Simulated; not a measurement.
Records of electronic-structure calculations.

```
BaAlPb (built on the sites of a database entry of BaAlGe): relaxing the cell for
1.0
     4.67666    0.00000    0.00000
    -2.33833    4.05011    0.00000
     0.00000    0.00000    4.97200
Ba Al Pb
1 1 1
Direct
  0.00000 0.00000 0.00000
  0.66667 0.33333 0.50000
  0.33333 0.66667 0.50000
# method: DFT LDA, scalar-relativistic, plane waves, PAW
# program: unnamed code
# settings of one run: cutoff 420 eV, 12×12×8 k-mesh, Methfessel-Paxton occupations, smearing width 0.2 eV
# cost: 3 runs, 21 s in all on 8 threads of Arm Neoverse V2, shared host (the runs of this entry)
# notes: The structure was built from a prototype and need not be the compound’s stable phase. The runs are without spin polarisation, although the cell has an odd electron count. Spin-orbit coupling is left out, which can matter for the heavy elements here. The starting cell was built on a prototype and not taken from a measurement, so the phase need not exist.
# space group after relaxation (within 0.01 Å): P-6m2
# lattice constant a: 4.677 Å
# lattice constant b: 4.677 Å
# lattice constant c: 4.972 Å
# volume per atom: 31.4 Å³
```

[Logs are printed without paths, hosts, clocks, repeated set-up lines and the standing remarks that a program may print on its own settings, such as how far it seeks lower states.]

[Hosts, paths, dates, database ids (printed as entryN), source tags and the programs' standing remarks are cut or masked in the printed files.]
